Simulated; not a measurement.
# Al5GaSb6 (zincblende [001] superlattice): the gap up the ladder of methods

Wanted: a ladder of band gaps for Al5GaSb6 (zincblende [001] superlattice), from density functionals to G0W0.

Main program and level: unnamed code; density functionals, hybrids and G0W0, plane waves, PAW.

**1. Starting point**

The cell holds 12 atoms: 1 Ga, 6 Sb and 5 Al. Its edges and angles: a = 4.317 Å, b = 4.317 Å, c = 18.248 Å, α = 90.0°, β = 90.0°, γ = 90.0°. It derives from GaSb. Regions: GaSb, 2 atoms (1 Ga and 1 Sb); AlSb, 10 atoms (5 Al and 5 Sb). The structure's axis is c.

The structure was relaxed with LDA. The runs that relaxed it are not among those shown. Spin-orbit coupling is left out unless a step names it.

The logs state that the PAW files were generated under PBE.

**2. LDA on the 6×6×2 mesh**

Levels along a band path and on the mesh show where this functional puts the band edges.

This step: DFT, LDA, plane waves, PAW; PAW set soft_1.

input.yaml

```yaml
crystal:
  lattice:
    - [4.3171619066, 0.0, 0.0]
    - [0.0, 4.3171645746, 0.0]
    - [0.0, 0.0, 18.2479396741]
  atoms:
    - { symbol: Ga, position: [0.0, 0.0, 0.0415196282] }
    - { symbol: Sb, position: [0.5, 0.0, 0.1238359615] }
    - { symbol: Al, position: [0.5, 0.5, 0.2072456124] }
    - { symbol: Sb, position: [0.0, 0.5, 0.2907778159] }
    - { symbol: Al, position: [0.0, 0.0, 0.3743337481] }
    - { symbol: Sb, position: [0.5, 0.0, 0.4579154325] }
    - { symbol: Al, position: [0.5, 0.5, 0.5415035332] }
    - { symbol: Sb, position: [0.0, 0.5, 0.6250893006] }
    - { symbol: Al, position: [0.0, 0.0, 0.7086654383] }
    - { symbol: Sb, position: [0.5, 0.0, 0.7922117838] }
    - { symbol: Al, position: [0.5, 0.5, 0.8757453653] }
    - { symbol: Sb, position: [0.0, 0.5, 0.9591979434] }
kpoints:
  mp_grid: { grid: [6, 6, 2] }
  band_path:
    path:
      - [[0.0, 0.0, 0.0], [0.5, 0.0, 0.0], [0.5, 0.5, 0.0], [0.0, 0.5, 0.0], [0.0, 0.0, 0.0], [0.0, 0.0, 0.5], [0.5, 0.0, 0.5], [0.5, 0.5, 0.5], [0.0, 0.5, 0.5], [0.0, 0.0, 0.5]]
      - [[0.5, 0.0, 0.0], [0.5, 0.0, 0.5]]
      - [[0.0, 0.5, 0.0], [0.0, 0.5, 0.5]]
      - [[0.5, 0.5, 0.0], [0.5, 0.5, 0.5]]
    npoints: 10
hamiltonian:
  xc: lda
  pseudopotentials: { kind: paw, paw: { folder: soft_1 }, xc_functional: pbe }
scf:
  occupations: { method: fermi_dirac, width: 0.02 }
  n_extra_bands: 8
output:
  eigenvalues: true
  write_density: true
  write_potential: true
  elf: true
  volumetric_format: npy
```

Command:

```
dft run input.yaml --threads 3 --pin off --max-ram 92160MiB --backend cuda --events-out ev --progress --plain --runs-dir out --devices 1 --max-vram 13GiB
```

Numbers of over 12 decimals in the logs are rounded to 6 here.

Output:

```text
scf.n_extra_bands = 8 over 59 filled bands (N_el = 118.0): the run solves 67 bands
GPUs: using 1 of 1 available (devices: 1).
Engine: dft, x86_64-unknown-linux-gnu
Pseudopotentials: kind: paw
Pseudopotential: Ga, paw, valence charge 13, recommended cutoff 420 eV (normal), soft_1/Ga.paw
Pseudopotential: Sb, paw, valence charge 15, recommended cutoff 420 eV (normal), soft_1/Sb.paw
Pseudopotential: Al, paw, valence charge 3, recommended cutoff 420 eV (normal), soft_1/Al.paw
Functional definition: SPW92
  exchange = slater_x
  correlation = pw_c
device memory: the entry about to start is reckoned to put 6.2 GiB on a device that reports 47.5 GiB free (of which the cap on the GPU budget leaves the run 13.0 GiB)
GPU FFT provider: cuFFT
GPU libraries: cuBLAS 13.8.2, cuFFT 12.4.0, cuSOLVER 12.3.4
Crystal: 12 atoms, lattice volume = 340.103 Å³
Basis set: ecut = 420 eV, 6613 PW (Γ)
Bands: 67, of which v1, the nominal top of the filled ones, is band 59 counted from 1 (58 counted from 0)
Symmetry: 4 space group operations
Space group: Pmm2 (ITA 25), of the structure as read, at distance tolerance 7.0e-5 Å
k-points: 32 of 72
Non-local potential: Ga, projectors of the file, l = 0: 2, l = 1: 2, l = 2: 3, l = 3: 1
Non-local potential: Sb, projectors of the file, l = 0: 2, l = 1: 2, l = 2: 2, l = 3: 1
Non-local potential: Al, projectors of the file, l = 0: 2, l = 1: 2, l = 2: 1
PAW form: soft (Blöchl's): semilocal exchange-correlation on the pseudo side does not see the compensation charge
PAW frozen core: Ga, regenerated for the run's functional, and the local potential with it (the file was generated under x = pbe(κ = 0.804, μ = 0.219515), c = pbe(β = 0.066725))
PAW frozen core: Sb, regenerated for the run's functional, and the local potential with it (the file was generated under x = pbe(κ = 0.804, μ = 0.219515), c = pbe(β = 0.066725))
PAW frozen core: Al, regenerated for the run's functional, and the local potential with it (the file was generated under x = pbe(κ = 0.804, μ = 0.219515), c = pbe(β = 0.066725))
PAW one-centre angular grid: Ga, 590 points (default); XC on 64 Gauss nodes
PAW one-centre angular grid: Sb, 590 points (default); XC on 64 Gauss nodes
PAW one-centre angular grid: Al, 110 points (default); XC on 64 Gauss nodes
Initial density: superposition of atomic densities (chi_scale 0.1, normalization cell, long waves kept (reshape's long-wave potential 0.09 eV rms))
Initial wavefunctions: pseudopotential atomic-orbital guess
GPU buffer pool allocated for 112500 grid points (all kernels)
GPU transforms: local potential and band sums: pruned to the plane-wave sphere, on 30×30×125
Functional: x = slater, c = lda
SCF iter   1: F=—  HF=-44289.245662 eV  |F-HF|=—  |Δ(HF+E_count)|=         —  Δρ=2.97e-2  dr2=2.93e0  ethr=3.10e-3  ⟨swp⟩=7.5  Hψ=8517  notcnv=0
preconditioner: auto → Resta (q_TF=auto, 2.287 Å⁻¹)  ε∞=4.9  [insulator: Δε(μ)=1.004 eV  Ē_g=7.100 eV  σ=0.020 eV  W_gap=1.00  n_scr=76 (ndim 8)  ℏωp=13.9 eV  f_vac=0.000  D(μ)=0.00/eV (n_scr^D=0)  ε∞_Penn≈4.9]
SCF iter   2: F=—  HF=-44288.684479 eV  |F-HF|=—  |Δ(HF+E_count)|=   5.61e-1  Δρ=1.75e-2  dr2=1.10e0  ethr=2.49e-3  ⟨swp⟩=1.7  Hψ=2549  notcnv=0  defer=5
SCF iter   3: F=—  HF=-44288.370793 eV  |F-HF|=—  |Δ(HF+E_count)|=   3.14e-1  Δρ=2.25e-3  dr2=4.21e-2  ethr=9.36e-4  ⟨swp⟩=2.5  Hψ=2986  notcnv=0  defer=84
SCF iter   4: F=—  HF=-44288.363504 eV  |F-HF|=—  |Δ(HF+E_count)|=   7.29e-3  Δρ=1.62e-3  dr2=8.75e-3  ethr=3.57e-5  ⟨swp⟩=3.2  Hψ=3401  notcnv=0  defer=84
SCF iter   5: F=—  HF=-44288.363048 eV  |F-HF|=—  |Δ(HF+E_count)|=   4.56e-4  Δρ=5.15e-4  dr2=1.65e-3  ethr=7.41e-6  ⟨swp⟩=2.0  Hψ=3280  notcnv=0  defer=84
SCF iter   6: F=—  HF=-44288.363161 eV  |F-HF|=—  |Δ(HF+E_count)|=   1.13e-4  Δρ=1.45e-4  dr2=2.31e-4  ethr=1.39e-6  ⟨swp⟩=2.0  Hψ=2988  notcnv=0  defer=84
SCF iter   7: F=—  HF=-44288.363118 eV  |F-HF|=—  |Δ(HF+E_count)|=   4.33e-5  Δρ=6.16e-5  dr2=1.00e-5  ethr=1.96e-7  ⟨swp⟩=2.0  Hψ=2988  notcnv=0  defer=84
SCF iter   8: F=—  HF=-44288.363531 eV  |F-HF|=—  |Δ(HF+E_count)|=   4.14e-4  Δρ=1.39e-5  dr2=6.30e-7  ethr=8.49e-9  ⟨swp⟩=2.0  Hψ=3029  notcnv=0  defer=84
SCF iter   9: F=-44288.363532 eV  HF=-44288.363532 eV  |F-HF|=3.47e-9  |Δ(HF+E_count)|=   9.57e-8  Δρ=2.63e-6  dr2=3.16e-8  ethr=8.47e-11  ⟨swp⟩=10.9  Hψ=7911  notcnv=0
SCF 1 converged in 9 iterations: F = -44288.363532 eV  dr2 = 3.16e-8
[...]
device memory: the entry about to start is reckoned to put 5.1 GiB on a device that reports 47.3 GiB free (of which the cap on the GPU budget leaves the run 13.0 GiB)
NSCF: frozen V_eff on 124 k-points
SCF converged after 9 iterations
Free energy (F): -44288.363532 eV
Harris-Foulkes:  -44288.363532 eV  (|F-HF|=3.47e-9)
Internal energy: -44288.363532 eV  (E = F + TS)
E sigma→0 (E₀):  -44288.363532 eV
Fermi energy:    6.994793 eV
--- Per-component energies (eV) ---
  E_band       = -1289.141924
  E_kinetic    = 1216.137408
  E_local      = -14284.148899  (includes V_loc(G=0)·N_el)
  E_nonlocal   = 2337.140942
  E_hartree    = 6402.902084
  E_xc         = -835.935607
  E_vxc        = -745.201903  (∫ρ·V_xc dr)
  E_paw        = -30530.960738  (= ΣΔE_a)
  E_vpaw       = -2618.876751  (= ΣTr[D̂ρ^β])
  E_aug_tail   = 0.000530  (compensation charges beyond the density's cutoff)
  E_ewald      = -8598.859181
  E_core_change = 5.359929  (= ΣΔE_core)
  E_smearing   = -0.000000  (= −TS)
  E_closure    = 0.000000  (closes the sum)
  Σ components = -44288.363532   (vs F -44288.363532, Δ=0.00e0)
--- Band table (eV; the first three rows and the last of 32) ---
  k-point 0: bands = [... 55 lower, 5.6676, 6.5219, 6.5222, 6.5319, 7.4630, 7.6193, 7.8002, 7.8226, ... 4 higher]
  k-point 1: bands = [... 55 lower, 6.1663, 6.1663, 6.2803, 6.2808, 7.4849, 7.6504, 7.8957, 8.1054, ... 4 higher]
  k-point 2: bands = [... 55 lower, 5.7748, 5.7795, 5.9472, 6.4323, 7.8389, 8.1374, 8.3112, 8.5222, ... 4 higher]
  k-point 31: bands = [... 55 lower, 4.0505, 4.0506, 4.0653, 4.0655, 8.0376, 8.0379, 8.0953, 8.1777, ... 4 higher]
```

Run time: 18 s. Hardware: 1 × NVIDIA H100 80GB HBM3 (shared by 6 runs) with 3 threads of AMD EPYC 7R13 (Zen 3), shared host; peak memory 1.2 GiB.

The column dr2 measures how far the density is from self-consistency, as an energy; F and HF (Harris–Foulkes) agree once it is small.

This step gave:

| Property | Result |
| --- | --- |
| filled bands | 59 |
| gap | 0.9311 eV |
| valence top at | Γ |
| conduction bottom at | Γ |
| least direct gap | 0.9311 eV |

Over mesh and path the gap is 0.931 eV, direct, at k = Γ.

**3. LDA+SOC on the 6×6×2 mesh**

This run has two-component orbitals with spin-orbit coupling.

This step: DFT, LDA with spin-orbit coupling, plane waves, PAW; PAW set soft_1.

Edit input.yaml of step 2 so:

```diff
@@ -22,18 +22,21 @@
     path:
-      - [[0.0, 0.0, 0.0], [0.5, 0.0, 0.0], [0.5, 0.5, 0.0], [0.0, 0.5, 0.0], [0.0, 0.0, 0.0], [0.0, 0.0, 0.5], [0.5, 0.0, 0.5], [0.5, 0.5, 0.5], [0.0, 0.5, 0.5], [0.0, 0.0, 0.5]]
-      - [[0.5, 0.0, 0.0], [0.5, 0.0, 0.5]]
-      - [[0.0, 0.5, 0.0], [0.0, 0.5, 0.5]]
-      - [[0.5, 0.5, 0.0], [0.5, 0.5, 0.5]]
-    npoints: 10
+      - [0.0, 0.0, 0.0]
+      - [0.5, 0.0, 0.0]
+      - [0.5, 0.5, 0.0]
+      - [0.0, 0.5, 0.0]
+      - [0.0, 0.0, 0.5]
+      - [0.5, 0.0, 0.5]
+      - [0.5, 0.5, 0.5]
+      - [0.0, 0.5, 0.5]
+    npoints: 1
 hamiltonian:
   xc: lda
-  pseudopotentials: { kind: paw, paw: { folder: soft_1 }, xc_functional: pbe }
+  pseudopotentials: { kind: paw_fr, paw: { folder: soft_1 }, xc_functional: pbe }
 scf:
   occupations: { method: fermi_dirac, width: 0.02 }
-  n_extra_bands: 8
+  n_extra_bands: 16
+magnetization:
+  noncollinear: true
+  spin_orbit: true
 output:
   eigenvalues: true
-  write_density: true
-  write_potential: true
-  elf: true
-  volumetric_format: npy
```

Output:

```text
[...]
GPUs: using 1 of 1 available (devices: 1).
[...]
non-collinear run that drives no moment, with spin-orbit: no starting moment large enough to seed its density (crystal.atoms[].spin), no starting occupations that ask for one, no magnetisation constraint and no magnetic field, so the semilocal B_xc is pinned to zero
[...]
GPU FFT provider: cuFFT
GPU libraries: cuBLAS 13.8.2, cuFFT 12.4.0, cuSOLVER 12.3.4
Crystal: 12 atoms, lattice volume = 340.103 Å³
Basis set: ecut = 420 eV, 6613 PW (Γ)
Bands: 134, of which v1, the nominal top of the filled ones, is band 118 counted from 1 (117 counted from 0)
Symmetry: 4 space group operations + 4 with time reversal
[...]
k-points: 32 of 72
Projection manifold: j_resolved (fully-relativistic pseudo-atomic orbitals)
[...]
GPU buffer pool allocated for 112500 grid points (all kernels)
[...]
site 7: m = (+0.0000, +0.0000, +0.0000) μB, |m| = 0.0000 μB  (R = 1.09 Å)
  site 8: m = (+0.0000, +0.0000, +0.0000) μB, |m| = 0.0000 μB  (R = 1.09 Å)
  site 9: m = (+0.0000, +0.0000, +0.0000) μB, |m| = 0.0000 μB  (R = 1.09 Å)
  site 10: m = (+0.0000, +0.0000, +0.0000) μB, |m| = 0.0000 μB  (R = 1.09 Å)
  site 11: m = (+0.0000, +0.0000, +0.0000) μB, |m| = 0.0000 μB  (R = 1.08 Å)
Free energy (F): -44302.312878 eV
[...]
Internal energy: -44302.312878 eV  (E = F + TS)
E sigma→0 (E₀):  -44302.312878 eV
Fermi energy:    7.103771 eV
[...]
--- Band table (eV; the first three rows and the last of 32) ---
  k-point 0: bands = [... 114 lower, 6.7452, 6.7452, 6.7510, 6.7510, 7.4672, 7.4672, 7.6189, 7.6189, ... 12 higher]
  k-point 1: bands = [... 114 lower, 6.3630, 6.3630, 6.4830, 6.4830, 7.4870, 7.4870, 7.6502, 7.6502, ... 12 higher]
  k-point 2: bands = [... 114 lower, 5.9462, 5.9905, 6.4760, 6.5163, 7.8365, 7.8386, 8.1150, 8.1555, ... 12 higher]
  k-point 31: bands = [... 114 lower, 4.1586, 4.1586, 4.1686, 4.1686, 8.0249, 8.0249, 8.0311, 8.0311, ... 12 higher]
[key lines of the parts left out:]
SCF converged after 9 iterations
Magnetization: |M| = 0.0000 μB,  M = (+0.0000, +0.0000, +0.0000) μB
```

It took 16 s on 1 × NVIDIA H100 80GB HBM3 (shared by 6 runs) with 3 threads; peak memory 1.3 GiB; 22 s of CPU time.

This step gave:

```
gap                  : 0.7161 eV
valence top at       : Γ
conduction bottom at : Γ
least direct gap     : 0.7161 eV
```

Over mesh and listed points the gap is 0.716 eV, direct, at k = Γ. LDA+SOC against LDA: 0.716 − 0.931 = −0.215 eV, with the same mesh, set of files (read in its fully relativistic form for the spin-orbit run) and cutoff, and both edges at the same k points. The spin-orbit run sees mesh and listed points alone, so its gap is an upper bound: the coupling can move an edge off these points, the more so as this crystal has no centre of inversion, and the change over the zone, its sign included where it is small, is not known.

**4. HSE06 on the 4×4×2 mesh**

HSE06 mixes in a quarter of exact exchange at short range.

This step: DFT, HSE06, plane waves, PAW; PAW set soft_1.

Edit input.yaml of step 3 so:

```diff
@@ -19,3 +19,3 @@
 kpoints:
-  mp_grid: { grid: [6, 6, 2] }
+  mp_grid: { grid: [4, 4, 2] }
   band_path:
@@ -32,10 +32,7 @@
 hamiltonian:
-  xc: lda
-  pseudopotentials: { kind: paw_fr, paw: { folder: soft_1 }, xc_functional: pbe }
+  xc: hse06
+  pseudopotentials: { kind: paw, paw: { folder: soft_1 } }
 scf:
-  occupations: { method: fermi_dirac, width: 0.02 }
-  n_extra_bands: 16
-magnetization:
-  noncollinear: true
-  spin_orbit: true
+  occupations: { method: fixed }
+  n_extra_bands: 8
 output:
```

Output:

```text
[...]
GPUs: using 1 of 1 available (devices: 1).
[...]
davidson cushion auto → on  (no smearing: the cushion is to keep the highest requested band from converging to the state above it; pin scf.eigensolver.cushion to override)
[...]
GPU FFT provider: cuFFT
GPU libraries: cuBLAS 13.8.2, cuFFT 12.4.0, cuSOLVER 12.3.4
Crystal: 12 atoms, lattice volume = 340.103 Å³
Basis set: ecut = 420 eV, 6613 PW (Γ)
[...]
E sigma→0 (E₀):  -45408.618326 eV
Fermi energy:    6.463523 eV
[...]
--- Band table (eV; the first three rows and the last of 18) ---
  k-point 0: bands = [... 55 lower, 5.5091, 6.4293, 6.4296, 6.4635, 8.0779, 8.1461, 8.3369, 8.3505, ... 4 higher]
  k-point 1: bands = [... 55 lower, 6.0533, 6.0533, 6.1745, 6.1750, 8.0142, 8.1716, 8.4724, 8.6563, ... 4 higher]
  k-point 2: bands = [... 55 lower, 5.5915, 5.7152, 5.7530, 6.1820, 8.5406, 8.7245, 8.9816, 9.0712, ... 4 higher]
  k-point 17: bands = [... 55 lower, 3.7483, 3.7484, 3.7614, 3.7618, 8.5727, 8.5730, 8.6558, 8.7179, ... 4 higher]
[key lines of the parts left out:]
Free energy (F): -45408.618326 eV
```

Wall time 80 s (1 × NVIDIA H100 80GB HBM3 (shared by 6 runs) with 3 threads); peak memory 1.9 GiB; 2.3 min of CPU time.

This step gave:

| Property | Result |
| --- | --- |
| gap | 1.551 eV |
| valence top at | Γ |
| conduction bottom at | Z |
| least direct gap | 1.614 eV |
| exact-exchange fraction | 0.25 |

Over mesh and listed points the gap is 1.551 eV, from k = Γ to k = (0.000, 0.000, 0.500). The least direct gap found is 1.614 eV, at k = Γ. HSE06 against LDA: 1.551 − 0.931 = +0.620 eV. The runs also differ in mesh (6×6×2 and 4×4×2), and the conduction bottom lies at another k point, so how much of this comes from the functional alone is not known. The program's warnings for this run: metallic iterate.

(Part 1 of 2 ends here.)

[Paths, hosts, dates, memory and timing lines, banners, echoed tables and standing remarks are left out of the program output.]

[Logs are printed without paths, hosts, clocks, repeated set-up lines and the standing remarks that a program may print on its own settings, such as how far it seeks lower states.]

[Runs of the session that timed out or met a known fault of the program may be left out.]

[Cells called generated may have been cut or substituted from an entry of the Crystallography Open Database or the Materials Project.]

[Hosts, paths, dates, database ids (printed as entryN), source tags and the programs' standing remarks are cut or masked in the printed files.]

[Where an RPA ε∞ is given, it is that of the G0W0 mesh and is not shown converged in it. Names of k-points follow the symmetry that the program found, which can be lower than the space group named. Band edges on a path are those of the sampled points; other points can move an edge, and change direct to indirect where valleys lie close.]

[Hybrid gaps are those of their k-mesh and are not shown converged in it.]
